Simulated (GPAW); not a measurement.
# Hf2CS2 MXene monolayer: simulated STM images

Wanted: filled- and empty-state images of Hf2CS2 MXene monolayer, with its work function.

Main program and level: GPAW 26.7.0; GPAW, PAW setups; layer in a repeated cell with vacuum, relaxation of atoms and in-plane cell, in the first sound run; inputs show where later runs differ.

### 1. The starting structure

The cell holds 5 atoms: 2 S, 2 Hf and 1 C. Its edges and angles: a = 3.289 Å, b = 3.289 Å, c = 22.220 Å, α = 90.0°, β = 90.0°, γ = 120.0°. Vacuum lies along c.

### 2. Relaxation

The atoms are relaxed first, since the surface dipole, and with it the work function, follows the positions of the outer layers.

run.py

```python
import json
import numpy as np
from ase import Atoms
from ase.filters import FrechetCellFilter
from ase.optimize import BFGS
from gpaw import GPAW, PW

slab = Atoms(
    ['S', 'Hf', 'C', 'Hf', 'S'],
    positions=[
        [-0.00000, 1.89891, 8.00000],
        [1.64450, 0.94945, 9.81240],
        [0.00000, 0.00000, 11.11015],
        [-0.00000, 1.89891, 12.40790],
        [1.64450, 0.94945, 14.22030]],
    cell=[[3.289, 0.0, 0.0], [-1.6445, 2.84836, 0.0], [0.0, 0.0, 22.2203]],
    pbc=[True, True, True])

slab.calc = GPAW(mode=PW(600), xc='PBE', kpts={'size': (12, 12, 1), 'gamma': True},
                 occupations={'name': 'fermi-dirac', 'width': 0.05}, nbands='160%',
                 convergence={'density': 1e-05}, maxiter=200,
                 symmetry={'tolerance': 1e-3}, txt='slab.txt')
result = {}
# The in-plane cell is free; stress needs a cell that repeats along all three vectors
path = []
opt = BFGS(FrechetCellFilter(slab, mask=[1, 1, 0, 0, 0, 1]), maxstep=0.2)
opt.attach(lambda: path.append((slab.get_potential_energy(), slab.positions.tolist(), slab.get_forces().tolist())))
result['relaxed'] = bool(opt.run(fmax=0.02, steps=45))
result['path'] = path
result['cell'] = slab.cell.tolist()
print('in-plane lattice', slab.cell.cellpar().round(4)[[0, 1, 5]])
energy = slab.get_potential_energy()
fermi = slab.calc.get_fermi_level()
v = slab.calc.get_electrostatic_potential().mean((0, 1)) - fermi
n = slab.calc.get_pseudo_density().mean((0, 1))
L = slab.cell[2, 2]
z = np.arange(len(v)) * L / len(v)
low, high = slab.positions[:, 2].min(), slab.positions[:, 2].max()
below, above = np.interp([low - 5.8, high + 5.8], z, v)
slopes = [np.interp(x, z, np.gradient(v, z)) for x in (low - 5.8, high + 5.8)]
eps = np.array([[slab.calc.get_eigenvalues(k, s) for k in range(len(slab.calc.get_ibz_k_points()))]
                for s in range(slab.calc.get_number_of_spins())]) - fermi
top, bottom = eps[eps < 0].max(), eps[eps > 0].min()
dipole = slab.get_dipole_moment()[2]
print(f'energy {energy:.4f} eV, Fermi level {fermi:.4f} eV, dipole {dipole:.5f} e A')
print(f'potential 5.8 A off the faces, from the Fermi level: lower {below:.4f} eV, upper {above:.4f} eV')
print(f'slope of the potential there: lower {slopes[0]:.5f}, upper {slopes[1]:.5f} eV/A')
print(f'nearest levels on the mesh: {top:.4f} and {bottom:.4f} eV')
print('magnetic moment', round(slab.get_magnetic_moment(), 3))
result.update(energy=energy, fermi=fermi, dipole=dipole, below=below, above=above, slopes=slopes, edges=[top, bottom],
              z=z.tolist(), v=v.tolist(), n=n.tolist(), positions=slab.positions.tolist(),
              forces=slab.get_forces(apply_constraint=False).tolist(), moments=slab.get_magnetic_moments().tolist())
json.dump(result, open('result.json', 'w'))
```

Command:

```bash
$ OMP_NUM_THREADS=1 OPENBLAS_NUM_THREADS=1 python run.py
```

The program printed:

```text
Step          Energy          fmax
BFGS:    0      -37.902075        2.053551
BFGS:    1      -38.094435        1.385259
BFGS:    2      -38.307866        1.228429
BFGS:    3      -38.355316        0.814918
BFGS:    4      -38.454672        0.543569
BFGS:    5      -38.529280        0.526220
BFGS:    6      -38.552823        0.299276
BFGS:    7      -38.557020        0.153023
BFGS:    8      -38.558844        0.125790
BFGS:    9      -38.560730        0.129399
BFGS:   10      -38.561517        0.059205
BFGS:   11      -38.561642        0.009056
in-plane lattice [  3.4417   3.4417 120.    ]
energy -38.5591 eV, Fermi level -0.9318 eV, dipole -0.00018 e A
potential 5.8 A off the faces, from the Fermi level: lower 6.2098 eV, upper 6.2098 eV
slope of the potential there: lower 0.00004, upper -0.00004 eV/A
nearest levels on the mesh: -0.0637 and 0.1283 eV
magnetic moment 0.0
```

It took 9.9 min on 1 thread of Intel Xeon Platinum 8488C (Sapphire Rapids), shared host; peak memory 0.5 GiB.

Numbers from this step:

- dipole along the normal: -1.77e-4 e·Å
- levels nearest the Fermi level on the mesh: -0.06371, 0.1283 eV from the Fermi level

The electrostatic potential energy of an electron (without an applied field's), less the Fermi level, planar mean oscillates, so the rows of the table below give means over windows of 1.76 Å about each position, cut where the curve ends. Its maxima inside the range that stand out by 2 % of the span (Å: eV): 8.9: -5.11, 10.7: -5.19, 11.6: -5.19, 13.3: -5.11. Its minima: 8.3: -14.8, 9.8: -19.0, 11.1: -8.98, 12.4: -19.0, 13.9: -14.8.

Table of electrostatic potential energy of an electron (without an applied field's), less the Fermi level, planar mean by z; means over each step:

```tsv
z (Å)	electrostatic potential energy of an electron (without an applied field's), less the Fermi level, planar mean (eV)
0.88	6.21
2.64	6.21
4.40	6.21
6.16	6.04
7.92	-4.93
9.68	-11.8
11.44	-8.51
13.20	-11.5
14.96	1.32
16.72	6.19
18.48	6.21
20.24	6.21
22.00	6.21
```

The pseudo valence density, planar mean by z:

```tsv
z (Å)	pseudo valence density, planar mean (e/Å³)
5	8.4e-5
6	0.00196
7	0.0511
8	0.363
9	0.419
10	0.867
11	0.445
12	0.613
13	0.504
14	0.362
15	0.0979
16	0.00412
17	1.7e-4
18	7.3e-6
```

The relaxation lowered the energy of the cell by 0.666 eV (energies extrapolated to zero smearing; the optimiser's log prints free energies). The largest force left on a free atom is 0.0091 eV/Å.

### 3. The slab's potential

The work function is the vacuum plateau of the electrostatic potential less the Fermi level; a dipole layer lets the two faces have plateaus of their own.

This step: GPAW, PAW setups; slab in vacuum (GPAW 26.7.0).

The cell differs from the one that the last finished run ended in (c 22.220 → 21.760 Å).

run.py

```python
import json
import numpy as np
from ase import Atoms
from ase.dft.stm import STM
from gpaw import GPAW, PW

slab = Atoms(
    ['S', 'Hf', 'C', 'Hf', 'S'],
    positions=[
        [-0.00000, 1.98705, 8.00000],
        [1.72084, 0.99352, 9.55482],
        [-0.00000, 0.00000, 10.87979],
        [-0.00000, 1.98705, 12.20476],
        [1.72084, 0.99352, 13.75958]],
    cell=[[3.44167, -0.0, 0.0], [-1.72084, 2.98058, 0.0], [0.0, 0.0, 21.7596]],
    pbc=[True, True, False])

slab.calc = GPAW(mode=PW(500), xc='PBE', kpts={'size': (12, 12, 1), 'gamma': True},
                 occupations={'name': 'fermi-dirac', 'width': 0.05}, nbands='160%',
                 convergence={'density': 1e-05}, maxiter=200,
                 poissonsolver={'dipolelayer': 'xy'},
                 symmetry={'tolerance': 1e-3}, txt='slab.txt')
result = {}
energy = slab.get_potential_energy()
fermi = slab.calc.get_fermi_level()
v = slab.calc.get_electrostatic_potential().mean((0, 1)) - fermi
n = slab.calc.get_pseudo_density().mean((0, 1))
L = slab.cell[2, 2]
z = np.arange(len(v)) * L / len(v)
low, high = slab.positions[:, 2].min(), slab.positions[:, 2].max()
below, above = np.interp([low - 5.8, high + 5.8], z, v)
slopes = [np.interp(x, z, np.gradient(v, z)) for x in (low - 5.8, high + 5.8)]
eps = np.array([[slab.calc.get_eigenvalues(k, s) for k in range(len(slab.calc.get_ibz_k_points()))]
                for s in range(slab.calc.get_number_of_spins())]) - fermi
top, bottom = eps[eps < 0].max(), eps[eps > 0].min()
dipole = slab.get_dipole_moment()[2]
print(f'energy {energy:.4f} eV, Fermi level {fermi:.4f} eV, dipole {dipole:.5f} e A')
print(f'potential 5.8 A off the faces, from the Fermi level: lower {below:.4f} eV, upper {above:.4f} eV')
print(f'slope of the potential there: lower {slopes[0]:.5f}, upper {slopes[1]:.5f} eV/A')
print(f'nearest levels on the mesh: {top:.4f} and {bottom:.4f} eV')
print('magnetic moment', round(slab.get_magnetic_moment(), 3))
result.update(energy=energy, fermi=fermi, dipole=dipole, below=below, above=above, slopes=slopes, edges=[top, bottom],
              z=z.tolist(), v=v.tolist(), n=n.tolist(), positions=slab.positions.tolist(),
              forces=slab.get_forces(apply_constraint=False).tolist(), moments=slab.get_magnetic_moments().tolist())

# Images need the states of the whole zone, up to time reversal
slab.calc = slab.calc.fixed_density(symmetry={'point_group': False}, txt='states.txt', nbands='250%',
                                    convergence={'bands': 'CBM+1.3'})
stm = STM(slab)
result['stm'] = []
for bias in [-1.0, 1.0]:
    height = high + 4.0
    current = stm.get_averaged_current(bias, height)
    x, y, h = stm.scan(bias, current)
    i, f = divmod(height / L * stm.ldos.shape[2], 1)
    I = abs((1 - f) * stm.ldos[:, :, int(i)] + f * stm.ldos[:, :, int(i) + 1])
    print(f'bias {bias} V: mean current at 4.0 A {current:.4e}, corrugation {np.ptp(h):.4f} A')
    result['stm'].append(dict(bias=bias, current=current, h=(h - high).tolist(), I=I.tolist()))
json.dump(result, open('result.json', 'w'))
```

The program printed:

```text
energy -38.5467 eV, Fermi level -0.8205 eV, dipole -0.00049 e A
potential 5.8 A off the faces, from the Fermi level: lower 6.2077 eV, upper 6.2132 eV
slope of the potential there: lower 0.00002, upper -0.00002 eV/A
nearest levels on the mesh: -0.0637 and 0.1282 eV
magnetic moment 0.0
bias -1.0 V: mean current at 4.0 A 1.3885e-06, corrugation 0.1640 A
bias 1.0 V: mean current at 4.0 A 4.9237e-07, corrugation 0.3156 A
```

The job ended after 4.2 min (1 thread; peak memory 0.78 GiB).

This step gave:

* dipole along the normal: -4.93e-4 e·Å
* levels nearest the Fermi level on the mesh: -0.06368, 0.1282 eV from the Fermi level
* upper work function: 6.213 eV
* lower work function: 6.208 eV
* corrugation -1: 0.1640 Å
* corrugation 1: 0.3156 Å

The electrostatic potential energy of an electron (without an applied field's), less the Fermi level, planar mean oscillates, so the rows of the table below give means over windows of 1.72 Å about each position, cut where the curve ends. Its maxima inside the range that stand out by 2 % of the span (Å: eV): 8.7: -5.16, 10.4: -5.20, 11.3: -5.19, 13.1: -5.16. Its minima: 8.0: -14.8, 9.5: -19.0, 10.9: -8.98, 12.2: -19.0, 13.8: -14.8.

Table of electrostatic potential energy of an electron (without an applied field's), less the Fermi level, planar mean by z; means over each step:

z (Å), electrostatic potential energy of an electron (without an applied field's), less the Fermi level, planar mean (eV) and a bar from the least value:
```
     0.86        6.2 ##############################
     2.58        6.2 ##############################
     4.30        6.2 ##############################
     6.02        6.0 ##############################
     7.74       -5.3 ###########
     9.46      -11.9 
    11.18       -8.2 ######
    12.90      -11.5 #
    14.62        0.2 ####################
    16.34        6.2 ##############################
    18.06        6.2 ##############################
    19.78        6.2 ##############################
    21.50        6.2 ##############################
```

Table of pseudo valence density, planar mean by z:

```tsv
z (Å)	pseudo valence density, planar mean (e/Å³)
4	7.4e-6
5	1.7e-4
6	0.00418
7	0.103
8	0.357
9	0.512
10	0.608
11	0.445
12	0.880
13	0.424
14	0.362
15	0.0497
16	0.00194
17	8.1e-5
```

Tip height over the top atom over a1 and a2. Sample bias -1 V, constant current at the mean current 4.0 Å over the top atom.

Values in Å, 12 rows by 16 columns, each cell a mean:
```
3.96 3.96 3.96 3.97 3.98 3.98 3.99 3.99 3.99 3.99 3.98 3.98 3.97 3.96 3.96 3.96
3.97 3.97 3.96 3.96 3.96 3.96 3.96 3.96 3.96 3.96 3.96 3.97 3.97 3.97 3.97 3.97
3.99 3.98 3.97 3.95 3.94 3.94 3.94 3.94 3.94 3.95 3.97 3.98 3.99 3.99 3.99 3.99
4.00 3.98 3.97 3.95 3.94 3.93 3.93 3.94 3.95 3.97 3.99 4.00 4.01 4.01 4.01 4.01
4.01 3.99 3.97 3.95 3.94 3.94 3.94 3.96 3.98 4.01 4.02 4.04 4.04 4.04 4.04 4.03
4.01 3.99 3.97 3.95 3.94 3.95 3.96 3.99 4.01 4.04 4.05 4.06 4.07 4.06 4.06 4.04
4.01 3.99 3.97 3.95 3.96 3.97 3.99 4.02 4.05 4.07 4.08 4.09 4.09 4.08 4.06 4.04
4.00 3.98 3.97 3.96 3.97 3.99 4.02 4.04 4.07 4.08 4.09 4.09 4.09 4.08 4.05 4.03
3.99 3.97 3.97 3.97 3.99 4.01 4.03 4.05 4.07 4.09 4.09 4.09 4.07 4.05 4.03 4.01
3.98 3.96 3.97 3.98 3.99 4.01 4.03 4.05 4.07 4.08 4.08 4.07 4.05 4.03 4.01 3.99
3.96 3.96 3.97 3.98 4.00 4.01 4.03 4.04 4.05 4.05 4.05 4.03 4.02 4.00 3.99 3.97
3.96 3.96 3.97 3.98 3.99 4.00 4.01 4.02 4.03 4.02 4.02 4.01 3.99 3.98 3.97 3.96
```
Columns: a1 from 0 to 0.944; rows upwards: a2 from 0 to 0.944.

Local density of states summed over the bias window over a1 and a2. Sample bias -1 V, constant height 4.0 Å over the top atom.

Values in units of 1e-6 arbitrary, 12 rows by 16 columns, each cell a mean:
```
1.2 1.2 1.3 1.3 1.3 1.3 1.3 1.3 1.3 1.3 1.3 1.3 1.3 1.2 1.2 1.2
1.3 1.3 1.3 1.2 1.2 1.2 1.2 1.2 1.2 1.2 1.2 1.3 1.3 1.3 1.3 1.3
1.3 1.3 1.2 1.2 1.2 1.2 1.2 1.2 1.2 1.2 1.3 1.3 1.3 1.4 1.4 1.4
1.4 1.3 1.2 1.2 1.2 1.1 1.1 1.2 1.2 1.3 1.3 1.4 1.4 1.4 1.4 1.4
1.4 1.3 1.3 1.2 1.2 1.2 1.2 1.2 1.3 1.4 1.5 1.5 1.5 1.5 1.5 1.5
1.5 1.3 1.3 1.2 1.2 1.2 1.2 1.3 1.4 1.5 1.6 1.6 1.7 1.6 1.6 1.5
1.4 1.3 1.3 1.2 1.2 1.3 1.4 1.5 1.6 1.7 1.7 1.8 1.8 1.7 1.6 1.6
1.4 1.3 1.3 1.2 1.3 1.4 1.5 1.5 1.7 1.7 1.8 1.8 1.8 1.7 1.6 1.5
1.3 1.3 1.3 1.3 1.3 1.4 1.5 1.6 1.7 1.8 1.8 1.8 1.7 1.6 1.5 1.4
1.3 1.3 1.3 1.3 1.4 1.4 1.5 1.6 1.7 1.7 1.7 1.7 1.6 1.5 1.4 1.4
1.2 1.2 1.3 1.3 1.4 1.4 1.5 1.6 1.6 1.6 1.6 1.5 1.5 1.4 1.3 1.3
1.2 1.2 1.3 1.3 1.4 1.4 1.4 1.5 1.5 1.5 1.5 1.4 1.4 1.3 1.3 1.2
```
Columns: a1 from 0 to 0.944; rows upwards: a2 from 0 to 0.944.

Tip height over the top atom over a1 and a2. Sample bias 1 V, constant current at the mean current 4.0 Å over the top atom.

Ten even steps from '0' (3.81 Å) to '9' (4.13 Å):
```
555555554455555555
555444433344445555
554433222233445555
554321111123455666
554310000134556666
654210001245667776
653210012356678876
643210123467888887
643211234678899887
654323456789999987
654334567899999987
654445668899999886
554455678999999876
555556788999998876
555566788899888766
555566778888877665
555566667777666655
555555666666655555
```
Columns: a1 from 0 to 0.944; rows upwards: a2 from 0 to 0.944.

Local density of states summed over the bias window over a1 and a2. Sample bias 1 V, constant height 4.0 Å over the top atom.

Values in units of 1e-7 arbitrary, 12 rows by 16 columns, each cell a mean:
```
4.8 4.7 4.6 4.5 4.4 4.4 4.3 4.3 4.3 4.4 4.4 4.5 4.6 4.7 4.7 4.8
4.8 4.6 4.4 4.2 4.0 3.9 3.7 3.7 3.8 3.9 4.1 4.3 4.5 4.7 4.8 4.9
4.8 4.5 4.1 3.8 3.5 3.3 3.3 3.3 3.5 3.8 4.2 4.5 4.8 5.0 5.1 5.1
4.9 4.4 4.0 3.6 3.3 3.2 3.2 3.3 3.6 4.1 4.5 4.9 5.2 5.4 5.4 5.2
4.9 4.4 3.8 3.5 3.3 3.2 3.4 3.7 4.2 4.8 5.3 5.7 5.9 5.9 5.8 5.4
4.9 4.3 3.9 3.5 3.4 3.5 3.8 4.2 4.8 5.4 5.9 6.3 6.4 6.3 6.0 5.6
4.9 4.4 4.0 3.8 3.9 4.1 4.6 5.1 5.7 6.3 6.6 6.8 6.8 6.5 6.1 5.6
4.9 4.5 4.2 4.2 4.3 4.7 5.1 5.7 6.2 6.7 6.9 6.9 6.8 6.5 6.0 5.5
4.8 4.6 4.5 4.6 4.8 5.2 5.6 6.1 6.6 6.8 6.9 6.8 6.6 6.2 5.7 5.2
4.8 4.7 4.7 4.8 5.1 5.4 5.8 6.1 6.4 6.5 6.5 6.4 6.1 5.7 5.4 5.1
4.8 4.7 4.8 5.0 5.1 5.3 5.5 5.7 5.8 5.9 5.8 5.6 5.4 5.2 5.1 4.9
4.8 4.8 4.8 4.9 4.9 5.0 5.1 5.1 5.2 5.2 5.1 5.0 4.9 4.9 4.8 4.8
```
Columns: a1 from 0 to 0.944; rows upwards: a2 from 0 to 0.944.

The potential is flat to 2.2e-5 eV/Å where it is read, so the vacuum is wide enough.

### 4. What came out

| Property | Result |
| --- | --- |
| work function, upper and lower face | 6.213 and 6.208 eV |
| dipole along the normal | -4.9e-4 e Å, near the numerical noise |
| corrugation at -1 V | 0.164 Å |
| corrugation at 1 V | 0.316 Å |

The corrugation at constant current is largest at 1 V, where the tip height varies by 0.32 Å over the cell. Negative sample bias images filled states, positive bias empty ones. The images are of Tersoff-Hamann type: an s-wave tip, no tip-sample forces, heights closer than in a microscope. The starting lattice was a guess from atomic radii; the relaxation moved it by 5 %. The small printed dipole stands for a step of 8.7 meV from the lower to the upper face, and the probes find 5.5 meV; values this small are near the numerical noise of both. The layer's cell and atoms come from the relaxation; spin-orbit coupling and temperature are left out.

[Logs are printed without paths, hosts, clocks, repeated set-up lines and the standing remarks that a program may print on its own settings, such as how far it seeks lower states.]

[Hosts, paths, dates, database ids (printed as entryN), source tags and the programs' standing remarks are cut or masked in the printed files.]
